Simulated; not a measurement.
# ZrC/MoSe2/Sc: predicting the conductance of a thicker barrier

Set-up. Plane waves with PAW datasets, PBE. Interfaces are relaxed in a short slab (with D3(BJ) where the barrier is layered), set between ideal electrode layers that go on as semi-infinite leads, and the zero-bias conductance G at 300 K comes from T(E) on a typed mesh. The error is the largest of the program's estimates from energy step, mesh, the leads' potential steps and neutrality; its separate bound for narrow resonances between the energies solved isn't counted and can be far larger. The lower electrode is ZrC (rock salt 111), the upper Sc (hcp 0001) and the barrier MoSe2 (3R layers), on a net of side 3.3 Å; d is the distance between the electrodes' last planes.

Runs in hand:

| planes in the barrier | d (Å) | G (S/m²) | error (%) | lead step (meV) |
| --- | --- | --- | --- | --- |
| 3 | 8.87 | 3.49e13 | 25 | 8 |
| 6 | 15.15 | 9.12e12 | 51 | 6 |

Task: A further run has 9 planes, d = 21.43 Å. Fit G ∝ exp(−βd) to the rows shown and predict its conductance.

Working: Through two points, β = ln(3.49e13 / 9.12e12) / (15.15 − 8.87) = 1.34 / 6.28 = 0.214 Å⁻¹. From the last point shown, G = 9.12e12 × exp(−0.214 × 6.28) = 2.38e12 S/m².

Check: The run gave 7.59e11 S/m², with an error estimate of 76 % and a lead step of 6 meV. The prediction is 3.14 times that, too high by a factor of 3.1. Step by step the slopes are 0.21 and 0.40 Å⁻¹, rising with thickness. How much of this is a real bend and how much error of the rows wasn't traced.

**Limits.** The interfaces are ideal, one cell wide, strained to a common net and relaxed from one registry with their symmetry kept. PBE's gaps are too small, so true decay constants are likely larger where the Fermi level lies deep in a gap. No spin-orbit coupling, phonons, disorder or image charges enter. The rows shown are chosen by tests on error estimates (under 100 to 120 %), lead steps (under 150 meV, though the program warns over 25), intact interfaces and, for fits, a steady trend in the rows shown; the data set holds 414 series of this kind, and not all pass.

Measured cost of this study's runs, whether or not they are used above (cutoff 420 eV), all on 4 threads of Arm Neoverse V2, shared host:

| run | level | formula | atoms | k-mesh | wall time |
| --- | --- | --- | --- | --- | --- |
| cell relaxation | PBE+D3(BJ) | ZrC | 6 | 12×12×4 | 7.4 s |
| cell relaxation | PBE+D3(BJ) | Sc | 2 | 12×12×6 | 2.5 s |
| relaxation of atoms | PBE+D3(BJ) | ZrSc2MoCSe2 | 14 | 8×8×1 | 59 s |
| SCF and transmission | PBE | Zr8Sc11MoC7Se2 | 29 | 12×12×1 | 3.1 min |
| SCF and transmission | PBE | Zr8Sc11Mo2C7Se4 | 32 | 12×12×1 | 4.2 min |
| SCF and transmission | PBE | Zr8Sc11Mo3C7Se6 | 35 | 12×12×1 | 5.5 min |
